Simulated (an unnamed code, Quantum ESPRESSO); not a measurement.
# STM maps of germanene, 1 layer, part 3 of 3

Wanted: constant-height and constant-current maps of germanene, 1 layer.

Quantum ESPRESSO 7.5; plane-wave DFT, LDA, GBRV ultrasoft pseudopotentials; geometry and cross-check by the unnamed code with PAW datasets.

So far. Step 4 (Potential by pp.x): The vacuum is flat to 0.1 meV/Å, so its level is well defined. Inside the slab the curve depends on the local part of the pseudopotentials; only the vacuum level has a meaning of its own.

### Step 10. Cross-check with the unnamed code

As a check, the same structure is run in the unnamed code.

Level of this step: plane-wave DFT, PBE, unnamed-code PAW (unnamed code).

The input, input.yaml:

```yaml
crystal:
  lattice:
    - [4.06, 0.0, 0.0]
    - [-2.03, 3.5160631394, 0.0]
    - [0.0, 0.0, 16.69]
  atoms:
    - { symbol: Ge, position: [0.6666666667, 0.3333333333, 0.4798320918] }
    - { symbol: Ge, position: [0.3333333333, 0.6666666667, 0.5201679082] }
kpoints:
  mp_grid: { grid: [18, 18, 1] }
hamiltonian:
  xc: pbe
scf:
  occupations: { method: fermi_dirac, width: 0.05 }
  convergence: { dr2_threshold: 1.0e-08 }
output:
  band_densities:
    - { e_range: [-1.0, 0.0] }
    - { e_range: [0.0, 1.0] }
    - { e_range: [-0.3, 0.0] }
    - { e_range: [0.0, 2.2] }
  write_potential: true
  write_density: true
  volumetric_format: npy
```

Run with:

```sh
> dft run input.yaml --threads 2 --pin off --max-ram 4096MiB --backend cpu --events-out ev --progress --plain --runs-dir out
```

It took 3.6 s on 2 threads of Intel Xeon Platinum 8488C (Sapphire Rapids), shared host; peak memory 0.58 GiB; 7 s of CPU time.

Read from the output:

| Item | Value |
| --- | --- |
| free energy | -8589.0122 eV |
| energy at zero smearing | -8589.0117 eV |
| smearing term TS | 9.29e-4 eV |
| Fermi energy | -2.040 eV |
| corrugation, -1 to 0 eV, current set at 3.5 Å | 1.286 Å |
| decay constant κ of the states from -1 to 0 eV (the density falls as exp(−2κz)) | 1.426 Å⁻¹ |
| apparent barrier height (κ/0.512)², -1 to 0 eV | 7.744 eV |
| corrugation, 0 to 1 eV, current set at 2.5 Å | 0.8472 Å |
| corrugation, 0 to 1 eV, current set at 3.5 Å | 0.8038 Å |
| decay constant κ of the states from 0 to 1 eV (the density falls as exp(−2κz)) | 1.280 Å⁻¹ |
| apparent barrier height (κ/0.512)², 0 to 1 eV | 6.246 eV |
| decay constant κ of the states from -0.3 to 0 eV (the density falls as exp(−2κz)) | 1.438 Å⁻¹ |
| apparent barrier height (κ/0.512)², -0.3 to 0 eV | 7.884 eV |
| corrugation, 0 to 2.2 eV, current set at 2.5 Å | 0.8793 Å |

Tip height over the top atom over a1 and a2. Window -1 to 0 eV about the Fermi level; constant current, set by the mean density at 3.5 Å.

Ten even steps from '_' (2.50 Å) to '@' (3.76 Å), each cell a mean:
```
__..::==++++**####%%%%%%%%%%%%%%%%%%%%%%####****++==--::..__
::--==++++**####%%%%%%%%@@@@@@@@@@%%%%%%####****++==--::::..
--==++****####%%%%%%@@@@@@@@@@@@@@%%%%%%####****++====------
++++**####%%%%%%@@@@@@@@@@@@@@@@@@@@%%%%####****++++========
****####%%%%%%@@@@@@@@@@@@@@@@@@@@@@%%%%####****++++++++++++
**####%%%%@@@@@@@@@@@@@@@@@@@@@@@@@@%%%%######****++++++****
##%%%%%%@@@@@@@@@@@@@@@@@@@@@@@@@@%%%%%%######************##
%%%%%%@@@@@@@@@@@@@@@@@@@@@@@@@@@@%%%%%%######********######
%%%%%%@@@@@@@@@@@@@@@@@@@@@@@@@@%%%%%%%%##################%%
%%%%@@@@@@@@@@@@@@@@@@@@@@@@@@%%%%%%%%##################%%%%
%%%%@@@@@@@@@@@@@@@@@@@@@@@@%%%%%%%%%%##################%%%%
%%%%%%@@@@@@@@@@@@@@@@@@%%%%%%%%%%####################%%%%%%
%%%%%%%%%%%%%%%%%%%%%%%%%%%%%%%%########################%%%%
%%%%%%%%%%%%%%%%%%%%%%%%%%################################%%
############################################################
############################################################
************************############################********
++++++++++++++++********########################********++++
==============++++******######################******++++++==
::::::::--====++++****########%%%%%%##########****++++==----
..__..::--==++++****######%%%%%%%%%%%%########****++==--::..
____..::--==++****####%%%%%%%%%%%%%%%%%%######**++++==--..__
```
Columns: a1 from 0 to 0.967; rows upwards: a2 from 0 to 0.967.

Tip height over the top atom over a1 and a2. Window 0 to 1 eV about the Fermi level; constant current, set by the mean density at 2.5 Å.

Ten even steps from '_' (2.03 Å) to '@' (2.87 Å), each cell a mean:
```
____....::----==++++******######********++++==--::::..______
__....::--==++++****##################****++==----::..______
..::::--==++****####%%%%%%%%%%%%%%####****++==----::..______
::--==++++**####%%%%%%@@@@@@@@%%%%%%####**++==--::::........
--==++++**##%%%%%%@@@@@@@@@@@@@@%%%%####**++==--::........::
====++**##%%%%@@@@@@@@@@@@@@@@@@%%%%##**++====--::......::--
==++**##%%%%@@@@@@@@@@@@@@@@@@%%%%####**++==--::......::::--
++**####%%%%@@@@@@@@@@@@@@@@@@%%%%##**++==--::::......::--==
++**##%%%%@@@@@@@@@@@@@@@@@@%%####**++==--::::......::::--==
****##%%%%@@@@@@@@@@@@@@%%%%####**++==--::::........::--==++
****##%%%%%%@@@@@@@@%%%%%%####**++==--::::..........::--==++
****####%%%%%%%%%%%%%%####**++++==--::............::::--==++
++****################****++==----::......__......::::--==++
++******########******++====--::::......______....::::--====
==++++++******++++++====--::::......________........::----==
======++++++======----::::::........________........::::----
------------------::::................................::::--
::::::::::::::::........................................::::
..........................::::::::::::::::::::..............
__________........::::::--------------------::::........____
__________....::::------==================----::::....______
________....::----====++++++++++++++++++====----::::..______
```
Columns: a1 from 0 to 0.967; rows upwards: a2 from 0 to 0.967.

### Step 11. Ground state, with diagonalization = rmm-davidson

How much does a setting matter? One run is repeated with a change.

Level of this step: plane-wave DFT, LDA, GBRV ultrasoft pseudopotentials (Quantum ESPRESSO 7.5).

The input, scf.w0.in:

```
&control
  prefix = 'scf.w0'
  outdir = './out'
  pseudo_dir = './pseudo'
  calculation = 'scf'
  tprnfor = .true.
/
&system
  ibrav = 0
  nat = 2
  ntyp = 1
  ecutwfc = 40
  ecutrho = 200
  occupations = 'smearing'
  smearing = 'gaussian'
  degauss = 0.01
/
&electrons
  conv_thr = 1e-07
  mixing_beta = 0.4
  electron_maxstep = 120
  mixing_mode = 'local-TF'
  diagonalization = 'rmm-davidson'
/
ATOMIC_SPECIES
  Ge  72.6300  ge_lda_v1.4.uspp.F.UPF
CELL_PARAMETERS angstrom
  4.06000000002031 0.00000000000000 0.00000000000000
  -2.03000000001016 3.51606313938241 0.00000000000000
  0.00000000000000 0.00000000000000 16.69000000000000
ATOMIC_POSITIONS crystal
  Ge  0.666666666667 0.333333333333 0.479832091835
  Ge  0.333333333333 0.666666666667 0.520167908165
K_POINTS automatic
  12 12 1 0 0 0
```

Run with:

```sh
> OMP_NUM_THREADS=1 mpirun -n 2 pw.x -nk 2 -in scf.w0.in > scf.w0.out
```

Beside the run it was changed from:

```csv
quantity,this run,unchanged run,difference
free energy (eV),-5797.064,-5797.064,-2.7e-7
SCF iterations,11,10,
```

The free energy moves by -0.00014 meV an atom.

### Step 12. SCF with pw.x, with input_dft = r2scam

One more run, with a changed input.

The input, scf.bad.in:

```
&control
  prefix = 'scf.bad'
  outdir = './out'
  pseudo_dir = './pseudo'
  calculation = 'scf'
  tprnfor = .true.
/
&system
  ibrav = 0
  nat = 2
  ntyp = 1
  ecutwfc = 40
  ecutrho = 200
  occupations = 'smearing'
  smearing = 'gaussian'
  degauss = 0.01
  input_dft = 'r2scam'
/
&electrons
  conv_thr = 1e-07
  mixing_beta = 0.4
  electron_maxstep = 75
  mixing_mode = 'local-TF'
/
ATOMIC_SPECIES
  Ge  72.6300  ge_lda_v1.4.uspp.F.UPF
CELL_PARAMETERS angstrom
  4.06000000002031 0.00000000000000 0.00000000000000
  -2.03000000001016 3.51606313938241 0.00000000000000
  0.00000000000000 0.00000000000000 16.69000000000000
ATOMIC_POSITIONS crystal
  Ge  0.666666666667 0.333333333333 0.479832091835
  Ge  0.333333333333 0.666666666667 0.520167908165
K_POINTS automatic
  12 12 1 0 0 0
```

Run with:

```sh
> OMP_NUM_THREADS=1 mpirun -n 2 pw.x -nk 2 -in scf.bad.in > scf.bad.out
```

The input was rejected at the start.

The program's message: “Error in routine set_dft_from_name (1): R2SCAM: unrecognized dft”

The change that led to it: system.input_dft = "r2scam".

The message: “set_dft_from_name (1): R2SCAM: unrecognized dft”. input_dft takes only names from the program's list.

### Step 13. Summary of results

| Quantity | Value |
| --- | --- |
| corrugation, -1 to 0 eV, current set at 3.5 Å | 1.19 Å |
| corrugation, 0 to 1 eV, current set at 2.5 Å | 0.80 Å |
| corrugation, 0 to 1 eV, current set at 3.5 Å | 0.75 Å |
| corrugation, 0 to 2.2 eV, current set at 2.5 Å | 0.83 Å |
| corrugation, 0 to 2.2 eV, current set at 3.5 Å | 0.80 Å |
| work function | 4.73 eV |

What this shows: The largest range of heights, 1.19 Å, belongs to the window -1 to 0 eV. For filled states (-1 to 0 eV) the brightest point lies 0.0 Å, in the plane, from a top Ge atom, and the map's contrast (largest over least) is 36. For empty states (0 to 1 eV) the brightest point lies 0.0 Å, in the plane, from a top Ge atom, and the map's contrast (largest over least) is 7.9. A free electron at the Fermi level would decay with κ = 0.512 √4.73 = 1.11 1/Å; the first window decays with 1.42 1/Å, as deeper states and momentum along the surface both add to κ. Corrugations from the two codes differ by at most 0.10 Å; the cause was not traced. The unnamed code ran under PBE. The images are Tersoff-Hamann maps for an s-wave tip at heights below those of a real microscope, with no tip-induced band bending.

[Logs are printed without paths, hosts, clocks, repeated set-up lines and the standing remarks that a program may print on its own settings, such as how far it seeks lower states.]

[Hosts, paths, dates, database ids (printed as entryN), source tags and the programs' standing remarks are cut or masked in the printed files.]

[Maps of the electrostatic potential energy from the unnamed code leave out the sawtooth potential of an applied field or a dipole correction, so their vacuum need not be flat; planar profiles and work functions include it.]
